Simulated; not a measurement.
## Offsets and T(E) for GaAs/AlAs

Wanted: offsets, T(E) and decay with thickness for GaAs/AlAs. The lead is GaAs zinc blende(111) and the layer set into it AlAs zinc blende(111), on a common net of side 4.059 Å (-0.2 % and +0.2 % against typed lattice constants near PBE's). Layer spacings come from each crystal relaxed along the normal on that net, and the joins take bond lengths estimated from both crystals. The first steps treat the bulk crystals alone. LDA has lattice constants of its own, so the true strain differs. A measured valence offset exists (0.57 eV, GaAs higher) and is compared at the end.

Method: LDA DFT, plane waves, PAW files, in the first sound run; inputs show where later runs differ.

### 1. The structure

It takes space group R3m (No. 160, trigonal). Conventional cell: a = 4.059 Å, b = 4.059 Å, c = 9.971 Å, α = 90.00°, β = 90.00°, γ = 120.00°. Nearest to Ga lie 4 As at 2.49 Å. Nearest to As lie 4 Ga at 2.49 Å. Farther neighbours are not listed.

### 2. Relaxing along the normal, strain -0.0017, crystal GaAs zinc blende(111)

The crystal is held to the common net and relaxed along the normal.

Contents of input.yaml:

```yaml
crystal:
  lattice:
    - [4.059, 0.0, 0.0]
    - [-2.0295, 3.515197114, 0.0]
    - [0.0, 0.0, 9.9710614378]
  atoms:
    - { symbol: Ga, position: [0.0, 0.0, 0.0] }
    - { symbol: As, position: [0.0, 0.0, 0.25] }
    - { symbol: Ga, position: [0.3333333333, 0.6666666667, 0.3333333333] }
    - { symbol: As, position: [0.3333333333, 0.6666666667, 0.5833333333] }
    - { symbol: Ga, position: [0.6666666667, 0.3333333333, 0.6666666667] }
    - { symbol: As, position: [0.6666666667, 0.3333333333, 0.9166666667] }
kpoints:
  mp_grid: { grid: [6, 6, 4] }
scf:
  occupations: { method: fixed }
  max_iter: 120
hamiltonian:
  xc: lda
output: {}
relax:
  f_tol: 0.01
  max_steps: 40
  cell: { fix: [a, b, angles] }
```

Launch:

```
> dft run input.yaml --threads 4 --pin off --max-ram 16384MiB --backend cpu --events-out ev --progress --plain --runs-dir out
```

Numbers of over 12 decimals in the logs are rounded to 6 here.

Output:

```text
Engine: dft, aarch64-unknown-linux-gnu
Pseudopotentials: kind: paw
Pseudopotential: Ga, paw, valence charge 13, recommended cutoff 420 eV (normal), Ga.paw
Pseudopotential: As, paw, valence charge 15, recommended cutoff 420 eV (normal), As.paw
Functional definition: SPW92
  exchange = slater_x
  correlation = pw_c
Crystal: 6 atoms, lattice volume = 142.269 Å³
Basis set: ecut = 420 eV, 2793 PW (Γ)
Bands: 51, of which v1, the nominal top of the filled ones, is band 42 counted from 1 (41 counted from 0)
Symmetry: 18 space group operations
Space group: R3m (ITA 160), of the structure as read, at distance tolerance 5.2e-5 Å
k-points: 24 of 144 (time reversal used)
Non-local potential: Ga, projectors of the file, l = 0: 2, l = 1: 2, l = 2: 3, l = 3: 1
Non-local potential: As, projectors of the file, l = 0: 2, l = 1: 2, l = 2: 3, l = 3: 1
PAW form: soft (Blöchl's): semilocal exchange-correlation on the pseudo side does not see the compensation charge
PAW frozen core: Ga, regenerated for the run's functional, and the local potential with it (the file was generated under x = pbe(κ = 0.804, μ = 0.219515), c = pbe(β = 0.066725))
PAW frozen core: As, regenerated for the run's functional, and the local potential with it (the file was generated under x = pbe(κ = 0.804, μ = 0.219515), c = pbe(β = 0.066725))
PAW one-centre angular grid: Ga, 590 points (default); XC on 64 Gauss nodes
PAW one-centre angular grid: As, 590 points (default); XC on 64 Gauss nodes
Initial density: superposition of atomic densities (neutral atoms: chi_scale 0, normalization atom), corrected by the library's trained network
Initial wavefunctions: pseudopotential atomic-orbital guess
Functional: x = slater, c = lda
SCF iter   1: F=—  HF=-25443.700147 eV  |F-HF|=—  |Δ(HF+E_count)|=         —  Δρ=5.17e-3  dr2=2.61e-2  ethr=1.77e-3  ⟨swp⟩=4.8  Hψ=3694  notcnv=0  defer=151
preconditioner: auto → Resta (q_TF=auto, 2.499 Å⁻¹)  ε∞=3.5  [insulator: Δε(μ)=0.000 eV  Ē_g=14.461 eV  n_scr=36 (ndim 8)  ℏωp=22.9 eV  f_vac=0.103  ε∞_Penn≈3.5]
SCF iter   2: F=—  HF=-25443.690083 eV  |F-HF|=—  |Δ(HF+E_count)|=   1.01e-2  Δρ=2.87e-3  dr2=6.64e-3  ethr=3.11e-5  ⟨swp⟩=3.0  Hψ=2480  notcnv=0  defer=161
SCF iter   3: F=—  HF=-25443.689315 eV  |F-HF|=—  |Δ(HF+E_count)|=   7.68e-4  Δρ=5.71e-4  dr2=4.82e-4  ethr=7.91e-6  ⟨swp⟩=2.0  Hψ=1843  notcnv=0  defer=161
SCF iter   4: F=—  HF=-25443.689226 eV  |F-HF|=—  |Δ(HF+E_count)|=   8.85e-5  Δρ=2.27e-4  dr2=8.64e-5  ethr=5.74e-7  ⟨swp⟩=2.0  Hψ=2203  notcnv=0  defer=160
SCF iter   5: F=—  HF=-25443.689193 eV  |F-HF|=—  |Δ(HF+E_count)|=   3.33e-5  Δρ=9.94e-5  dr2=1.56e-5  ethr=1.03e-7  ⟨swp⟩=2.0  Hψ=1777  notcnv=0  defer=85
SCF iter   6: F=—  HF=-25443.689198 eV  |F-HF|=—  |Δ(HF+E_count)|=   4.64e-6  Δρ=1.99e-5  dr2=6.67e-7  ethr=1.86e-8  ⟨swp⟩=2.0  Hψ=1769  notcnv=0  defer=85
SCF iter   7: F=-25443.689198 eV  HF=-25443.689198 eV  |F-HF|=4.46e-8  |Δ(HF+E_count)|=   8.43e-8  Δρ=5.01e-6  dr2=2.32e-8  ethr=1.19e-10  ⟨swp⟩=4.0  Hψ=4348  notcnv=0
SCF 1 converged in 7 iterations: F = -25443.689198 eV  dr2 = 2.32e-8
  greatest PAW one-centre occupation: 0.999 electrons in one spin orbital (limit 2), on the As atom at site 5 (counted from 0), in its partial waves of l = 2
relax step   1: F+E_penalty+E_count = -25443.68919766 eV  Δ(F+E_penalty+E_count) = +0.000e0 eV  max|allowed force component| = 1.653e-2 eV/Å  Δτ_max = 0.0000 Å  P = -4.607 GPa  Ω = 142.269 Å³  fix = [a, b, alpha, beta, gamma]  reactions: a -4.435, b -4.435 GPa  (7 SCF iters, dr2 threshold 1.00e-7 eV, accepted)
Crystal: 6 atoms, lattice volume = 136.330 Å³
Basis set: ecut = 420 eV, 2647 PW (Γ)
Initial density: handed on by an earlier stage of this run
Initial wavefunctions: those handed on with the density
iter 1 solved again at ethr=1.55e-5 eV; its pass at ethr=3.10e-3 eV (dr2=1.30e-2 eV) is discarded
SCF iter   1: F=—  HF=-25443.781181 eV  |F-HF|=—  |Δ(HF+E_count)|=         —  Δρ=3.33e-3  dr2=1.32e-2  ethr=1.55e-5  ⟨swp⟩=1.6  Hψ=5733  notcnv=0  defer=154
preconditioner: auto → Resta (q_TF=auto, 2.517 Å⁻¹)  ε∞=3.5  [insulator: Δε(μ)=0.188 eV  Ē_g=14.649 eV  n_scr=36 (ndim 8)  ℏωp=23.4 eV  f_vac=0.064  ε∞_Penn≈3.5]
SCF iter   2: F=—  HF=-25443.777645 eV  |F-HF|=—  |Δ(HF+E_count)|=   3.54e-3  Δρ=1.84e-3  dr2=4.49e-3  ethr=1.55e-5  ⟨swp⟩=2.0  Hψ=1292  notcnv=0  defer=161
SCF iter   3: F=—  HF=-25443.776248 eV  |F-HF|=—  |Δ(HF+E_count)|=   1.40e-3  Δρ=2.33e-4  dr2=8.42e-5  ethr=5.34e-6  ⟨swp⟩=2.7  Hψ=1504  notcnv=0  defer=161
SCF iter   4: F=—  HF=-25443.776217 eV  |F-HF|=—  |Δ(HF+E_count)|=   3.12e-5  Δρ=1.45e-4  dr2=2.69e-5  ethr=1.00e-7  ⟨swp⟩=2.0  Hψ=2149  notcnv=0  defer=123
SCF iter   5: F=—  HF=-25443.776217 eV  |F-HF|=—  |Δ(HF+E_count)|=   4.49e-7  Δρ=5.15e-5  dr2=5.19e-6  ethr=3.20e-8  ⟨swp⟩=2.0  Hψ=1774  notcnv=0  defer=123
SCF iter   6: F=—  HF=-25443.776216 eV  |F-HF|=—  |Δ(HF+E_count)|=   1.58e-6  Δρ=1.77e-5  dr2=6.72e-7  ethr=6.18e-9  ⟨swp⟩=2.0  Hψ=2149  notcnv=0  defer=123
SCF iter   7: F=-25443.776216 eV  HF=-25443.776216 eV  |F-HF|=2.94e-8  |Δ(HF+E_count)|=   1.40e-8  Δρ=6.08e-6  dr2=4.23e-8  ethr=7.14e-10  ⟨swp⟩=4.0  Hψ=4344  notcnv=0
SCF 2 converged in 7 iterations: F = -25443.776216 eV  dr2 = 4.23e-8
relax step   2: F+E_penalty+E_count = -25443.77621562 eV  Δ(F+E_penalty+E_count) = -8.702e-2 eV  max|allowed force component| = 1.029e-1 eV/Å  Δτ_max = 0.0248 Å  P = -2.208 GPa  Ω = 136.330 Å³  energy of the carried Pulay correction = +9.996e-4 eV  fix = [a, b, alpha, beta, gamma]  reactions: a -3.364, b -3.364 GPa  (7 SCF iters, dr2 threshold 6.00e-7 eV, accepted)
Crystal: 6 atoms, lattice volume = 136.816 Å³
Basis set: ecut = 420 eV, 2673 PW (Γ)
iter 1 solved again at ethr=2.83e-7 eV; its pass at ethr=3.10e-3 eV (dr2=2.38e-4 eV) is discarded
SCF iter   1: F=—  HF=-25443.778593 eV  |F-HF|=—  |Δ(HF+E_count)|=         —  Δρ=6.37e-4  dr2=2.33e-4  ethr=2.83e-7  ⟨swp⟩=3.6  Hψ=5221  notcnv=0  defer=84
automatic band count: iteration 1 solves 48 bands in place of 51: the levels show a gap, and the empty bands left out lie too high to hold charge; the band table lists the bands solved (type scf.n_extra_bands for more)
preconditioner: auto → Resta (q_TF=auto, 2.515 Å⁻¹)  ε∞=3.9  [insulator: Δε(μ)=0.180 eV  Ē_g=13.772 eV  n_scr=36 (ndim 8)  ℏωp=23.3 eV  f_vac=0.077  ε∞_Penn≈3.9]
SCF iter   2: F=—  HF=-25443.778538 eV  |F-HF|=—  |Δ(HF+E_count)|=   5.53e-5  Δρ=3.29e-4  dr2=7.37e-5  ethr=2.78e-7  ⟨swp⟩=1.0  Hψ=1116  notcnv=0  defer=87
SCF iter   3: F=—  HF=-25443.778520 eV  |F-HF|=—  |Δ(HF+E_count)|=   1.83e-5  Δρ=3.32e-5  dr2=2.05e-6  ethr=8.78e-8  ⟨swp⟩=3.0  Hψ=2109  notcnv=0  defer=91
SCF iter   4: F=—  HF=-25443.778520 eV  |F-HF|=—  |Δ(HF+E_count)|=   2.26e-7  Δρ=1.66e-5  dr2=3.01e-7  ethr=7.14e-10  ⟨swp⟩=5.0  Hψ=5160  notcnv=0
SCF iter   5: F=-25443.778519 eV  HF=-25443.778519 eV  |F-HF|=6.91e-11  |Δ(HF+E_count)|=   3.19e-7  Δρ=4.84e-6  dr2=3.65e-8  ethr=3.59e-10  ⟨swp⟩=4.0  Hψ=4275  notcnv=0
SCF 3 converged in 5 iterations: F = -25443.778519 eV  dr2 = 3.65e-8
relax step   3: F+E_penalty+E_count = -25443.77851928 eV  Δ(F+E_penalty+E_count) = -2.304e-3 eV  max|allowed force component| = 2.217e-2 eV/Å  Δτ_max = 0.0066 Å  P = -2.419 GPa  Ω = 136.816 Å³  energy of the carried Pulay correction = +9.162e-4 eV  fix = [a, b, alpha, beta, gamma]  reactions: a -3.582, b -3.582 GPa  (5 SCF iters, dr2 threshold 6.00e-7 eV, accepted)
[...]
relax step   4: F+E_penalty+E_count = -25443.77860229 eV  Δ(F+E_penalty+E_count) = -8.301e-5 eV  max|allowed force component| = 7.173e-4 eV/Å  Δτ_max = 0.0012 Å  P = -2.412 GPa  Ω = 136.809 Å³  energy of the carried Pulay correction = +9.174e-4 eV  fix = [a, b, alpha, beta, gamma]  reactions: a -3.613, b -3.613 GPa  (5 SCF iters, dr2 threshold 3.07e-8 eV, accepted)
Initial wavefunctions: pseudopotential atomic-orbital guess (no wavefunctions were taken with the density)
iter 1 solved again at ethr=1.90e-7 eV; its pass at ethr=3.10e-3 eV (dr2=1.60e-4 eV) is discarded
SCF iter   1: F=—  HF=-25443.777757 eV  |F-HF|=—  |Δ(HF+E_count)|=         —  Δρ=3.70e-5  dr2=5.08e-7  ethr=1.90e-7  ⟨swp⟩=2.0  Hψ=6180  notcnv=0  defer=163
preconditioner: auto → Resta (q_TF=auto, 2.515 Å⁻¹)  ε∞=3.5  [insulator: Δε(μ)=0.178 eV  Ē_g=14.625 eV  n_scr=36 (ndim 8)  ℏωp=23.3 eV  f_vac=0.077  ε∞_Penn≈3.5]
SCF iter   2: F=—  HF=-25443.777757 eV  |F-HF|=—  |Δ(HF+E_count)|=   5.61e-7  Δρ=2.91e-5  dr2=4.74e-7  ethr=6.05e-10  ⟨swp⟩=2.0  Hψ=2132  notcnv=0  defer=111
SCF iter   3: F=—  HF=-25443.777757 eV  |F-HF|=—  |Δ(HF+E_count)|=   3.66e-8  Δρ=7.21e-6  dr2=2.55e-8  ethr=5.64e-10  ⟨swp⟩=2.0  Hψ=1593  notcnv=0  defer=112
SCF iter   4: F=—  HF=-25443.777757 eV  |F-HF|=—  |Δ(HF+E_count)|=   3.98e-8  Δρ=1.61e-6  dr2=2.83e-9  ethr=3.03e-11  ⟨swp⟩=2.0  Hψ=1790  notcnv=0  defer=110
SCF iter   5: F=—  HF=-25443.777757 eV  |F-HF|=—  |Δ(HF+E_count)|=   1.32e-9  Δρ=6.70e-7  dr2=2.84e-10  ethr=3.37e-12  ⟨swp⟩=2.0  Hψ=2150  notcnv=0  defer=111
SCF iter   6: F=-25443.777757 eV  HF=-25443.777757 eV  |F-HF|=3.64e-12  |Δ(HF+E_count)|=  5.49e-10  Δρ=1.39e-7  dr2=9.74e-12  ethr=1.00e-12  ⟨swp⟩=4.2  Hψ=4351  notcnv=0
SCF 5 converged in 6 iterations: F = -25443.777757 eV  dr2 = 9.74e-12
relax step   5: F+E_penalty+E_count = -25443.77775658 eV  Δ(F+E_penalty+E_count) = +8.457e-4 eV  max|allowed force component| = 7.217e-4 eV/Å  Δτ_max = 0.0000 Å  P = -2.413 GPa  Ω = 136.809 Å³  fix = [a, b, alpha, beta, gamma]  reactions: a -3.613, b -3.613 GPa  stress off target by 1.29e-2 GPa on what of the cell is left free  SCF on the basis re-selected at this cell (its energy is not comparable with the rows above)  (6 SCF iters)
basis re-selected at this cell: Δ(F+E_penalty+E_count) = +8.457e-4 eV, ΔP = -0.001 GPa vs the last step (what re-selecting the basis moved, of the pressure what is left beyond the Pulay correction that the steps carried, after the strain that the cell walked since its last selection, with what the two solves' SCF thresholds leave and, on support functions, any second-order correction that the steps lacked; it is no m [...]
SCF converged after 6 iterations
Free energy (F): -25443.777757 eV
Harris-Foulkes:  -25443.777757 eV  (|F-HF|=3.64e-12)
Internal energy: -25443.777757 eV  (E = F + TS)
E sigma→0 (E₀):  -25443.777757 eV
Fermi energy:    7.829573 eV
--- Per-component energies (eV) ---
  E_band       = -980.088114
  E_kinetic    = 659.884618
  E_local      = -11820.974774  (includes V_loc(G=0)·N_el)
  E_nonlocal   = -715.750193
  E_hartree    = 5936.865527
  E_xc         = -443.284872
  E_vxc        = -414.553268  (∫ρ·V_xc dr)
  E_paw        = -11000.342393  (= ΣΔE_a)
  E_vpaw       = -562.425235  (= ΣTr[D̂ρ^β])
  E_aug_tail   = -0.000343  (compensation charges beyond the density's cutoff)
  E_ewald      = -8071.586457
  E_core_change = 11.411130  (= ΣΔE_core)
  E_smearing   = -0.000000  (= −TS)
  E_closure    = 0.000000  (closes the sum)
  Σ components = -25443.777757   (vs F -25443.777757, Δ=0.00e0)
--- Forces (eV/Å), atoms counted from 1 ---
  atom   1  Ga    -0.00000000     0.00000000     0.00072171
  atom   2  As     0.00000000    -0.00000000    -0.00072178
  atom   3  Ga    -0.00000000     0.00000000     0.00072171
  atom   4  As     0.00000000    -0.00000000    -0.00072178
  atom   5  Ga    -0.00000000     0.00000000     0.00072171
  atom   6  As     0.00000000    -0.00000000    -0.00072178
  max |Σ_I F_I| component: 2.28e-7 eV/Å
--- Stress (GPa, compression-positive) ---
       -3.613458       0.000000      -0.000000
       -0.000000      -3.613458       0.000000
       -0.000000       0.000000      -0.012895
  P = ⅓ Tr σ = -2.4133 GPa (-24.133 kbar)
--- Relaxed structure (4 steps of the walk, 4 accepted, 1 SCFs on fresh bases) ---
  F+E_penalty+E_count = -25443.77775658 eV   max|allowed force component| = 7.217e-4 eV/Å   (the final SCF, on the basis selected at the relaxed cell)
  cell:  # Å, volume = 136.8088 Å³
    - [4.059000, 0, 0]
    - [-2.029500, 3.515197, 0]
    - [0, 0, 9.588382]
  atoms:
    - { symbol: Ga, position: [0, 0, -0.00171224] }
    - { symbol: As, position: [0, 0, 0.251712] }
    - { symbol: Ga, position: [0.333333, 0.666667, 0.331621] }
    - { symbol: As, position: [0.333333, 0.666667, 0.585046] }
    - { symbol: Ga, position: [0.666667, 0.333333, 0.664954] }
    - { symbol: As, position: [0.666667, 0.333333, 0.918379] }
```

Wall time 17 s (4 threads of Arm Neoverse V1, shared host); peak memory 0.5 GiB.

The steps of the relaxation:

```
step  energy less that of the first step (eV)  largest force component (eV/Å)  pressure (GPa)  volume (Å³)
   1                                   0.0000                          0.0165           -4.61       142.27
   2                                  -0.0870                          0.1029           -2.21       136.33
   3                                  -0.0893                          0.0222           -2.42       136.82
   4                                  -0.0894                          0.0007           -2.41       136.81
  5*                                  -0.0886                          0.0007           -2.41       136.81
```

Relaxation steps marked * repeat the geometry before them on a plane-wave basis chosen anew for their cell, so energy and pressure can jump there.

The run keeps the 18 symmetry operations that it works with, so distortions that break them were not tested.

| conventional cell, symmetrised | before | after | change |
| --- | --- | --- | --- |
| a (Å) | 4.059 | 4.059 | +0.0 % |
| b (Å) | 4.059 | 4.059 | +0.0 % |
| c (Å) | 9.971 | 9.588 | -3.8 % |
| volume (Å³/atom) | 23.71 | 22.80 | -3.8 % |

The atoms that moved most (Å, as changes of fractional coordinates times the final cell):

| atom | dx | dy | dz | length |
| --- | --- | --- | --- | --- |
| As2 | 0.000 | 0.000 | 0.016 | 0.016 |
| Ga5 | 0.000 | 0.000 | -0.016 | 0.016 |
| As4 | 0.000 | 0.000 | 0.016 | 0.016 |
| Ga3 | 0.000 | 0.000 | -0.016 | 0.016 |
| Ga1 | 0.000 | 0.000 | -0.016 | 0.016 |
| As6 | 0.000 | 0.000 | 0.016 | 0.016 |

The relaxed structure:

```xyz
6
Lattice="4.0590 0.0000 0.0000 -2.0295 3.5152 0.0000 0.0000 0.0000 9.5884" Properties=species:S:1:pos:R:3 pbc="T T T"
Ga    0.0000    0.0000   -0.0164
As    0.0000    0.0000    2.4135
Ga    0.0000    2.3435    3.1797
As    0.0000    2.3435    5.6096
Ga    2.0295    1.1717    6.3758
As    2.0295    1.1717    8.8058
```

Numbers from this step:

| Item | Value |
| --- | --- |
| free energy | -25443.7778 eV |
| Fermi energy | 7.830 eV |
| pressure | -2.413 GPa |

The relaxation ends with a largest force component of 7.2e-4 eV/Å.

### 3. The bulk crystal and its band edges, strain -0.0017, crystal GaAs zinc blende(111)

The band edges of this cell are searched, off the mesh as well.

Contents of input.yaml:

```yaml
crystal:
  lattice:
    - [4.059, 0.0, 0.0]
    - [-2.0295, 3.515197114, 0.0]
    - [0.0, 0.0, 9.5883822706]
  atoms:
    - { symbol: Ga, position: [0.0, 0.0, -0.0017122419] }
    - { symbol: As, position: [0.0, 0.0, 0.2517122419] }
    - { symbol: Ga, position: [0.3333333333, 0.6666666667, 0.3316210914] }
    - { symbol: As, position: [0.3333333333, 0.6666666667, 0.5850455753] }
    - { symbol: Ga, position: [0.6666666667, 0.3333333333, 0.6649544247] }
    - { symbol: As, position: [0.6666666667, 0.3333333333, 0.9183789086] }
kpoints:
  mp_grid: { grid: [8, 8, 4] }
  band_path: { path: [VBM, CBM], npoints: 24 }
scf:
  occupations: { method: fixed }
  max_iter: 120
hamiltonian:
  xc: lda
output:
  eigenvalues: true
checkpoint:
  write: GaAs.run
  compress: false
  write_wavefunctions: false
```

Output:

```text
[...]
Crystal: 6 atoms, lattice volume = 136.809 Å³
Basis set: ecut = 420 eV, 2673 PW (Γ)
Bands: 51, of which v1, the nominal top of the filled ones, is band 42 counted from 1 (41 counted from 0)
Symmetry: 18 space group operations
[...]
k-points: 35 of 256 (time reversal used)
[...]
SCF iter   1: F=—  HF=-25443.817591 eV  |F-HF|=—  |Δ(HF+E_count)|=         —  Δρ=5.20e-3  dr2=2.44e-2  ethr=1.77e-3  ⟨swp⟩=4.9  Hψ=5416  notcnv=0  defer=220
[...]
SCF iter   7: F=-25443.806470 eV  HF=-25443.806470 eV  |F-HF|=4.07e-8  |Δ(HF+E_count)|=   9.12e-8  Δρ=4.70e-6  dr2=2.02e-8  ethr=1.19e-10  ⟨swp⟩=9.1  Hψ=7367  notcnv=0
SCF 1 converged in 7 iterations: F = -25443.806470 eV  dr2 = 2.02e-8
[...]
NSCF: frozen V_eff on 34 k-points
[...]
SCF converged after 7 iterations
Free energy (F): -25443.806470 eV
[...]
Internal energy: -25443.806470 eV  (E = F + TS)
E sigma→0 (E₀):  -25443.806470 eV
Fermi energy:    7.827662 eV
[...]
--- Band table (eV; the first three rows and the last of 35) ---
  k-point 0: bands = [... 38 lower, 6.6720, 7.6611, 7.6611, 7.8277, 8.0066, 8.4793, 8.4793, 11.3072, ... 5 higher]
  k-point 1: bands = [... 38 lower, 6.9326, 6.9326, 7.5368, 7.5368, 8.2940, 8.7569, 8.8299, 11.4891, ... 5 higher]
  k-point 2: bands = [... 38 lower, 7.2486, 7.2486, 7.2486, 7.2486, 8.2305, 9.0039, 9.0039, 11.8872, ... 5 higher]
  k-point 34: bands = [... 38 lower, 4.5631, 5.1176, 5.1176, 5.8933, 10.8699, 11.5192, 11.5192, 12.0335, ... 5 higher]
```

Wall time 27 s (4 threads); peak memory 0.51 GiB; 1.7 min of CPU time.

Numbers from this step:

```
free energy         : -25443.8065 eV
Fermi energy        : 7.828 eV
gap on the k-mesh   : 0.1789 eV
gap on path         : 0.1212 eV, by band count; negative where bands overlap
edge places on path : 0, 0.04440 1/A along the path
```

Electronic bands along the path, in eV, zero at the Fermi level (highest filled level under fixed occupations); # counts the bands kept:

```
  point     #5     #6     #7     #8    #9   #10   #11   #12
    VBM  -1.13  -1.12  -0.44  -0.18  0.06  0.37  0.73  0.73
halfway  -1.13  -1.13  -0.27  -0.17  0.04  0.23  0.67  0.67
    CBM  -1.16  -1.16  -0.17  -0.17  0.00  0.18  0.65  0.65
```

The searched edges give 0.121 eV, under the 0.179 eV of the mesh, which misses an edge.

(Continued in part 2 of 4.)

[Logs are printed without paths, hosts, clocks, repeated set-up lines and the standing remarks that a program may print on its own settings, such as how far it seeks lower states.]

[Hosts, paths, dates, database ids (printed as entryN), source tags and the programs' standing remarks are cut or masked in the printed files.]
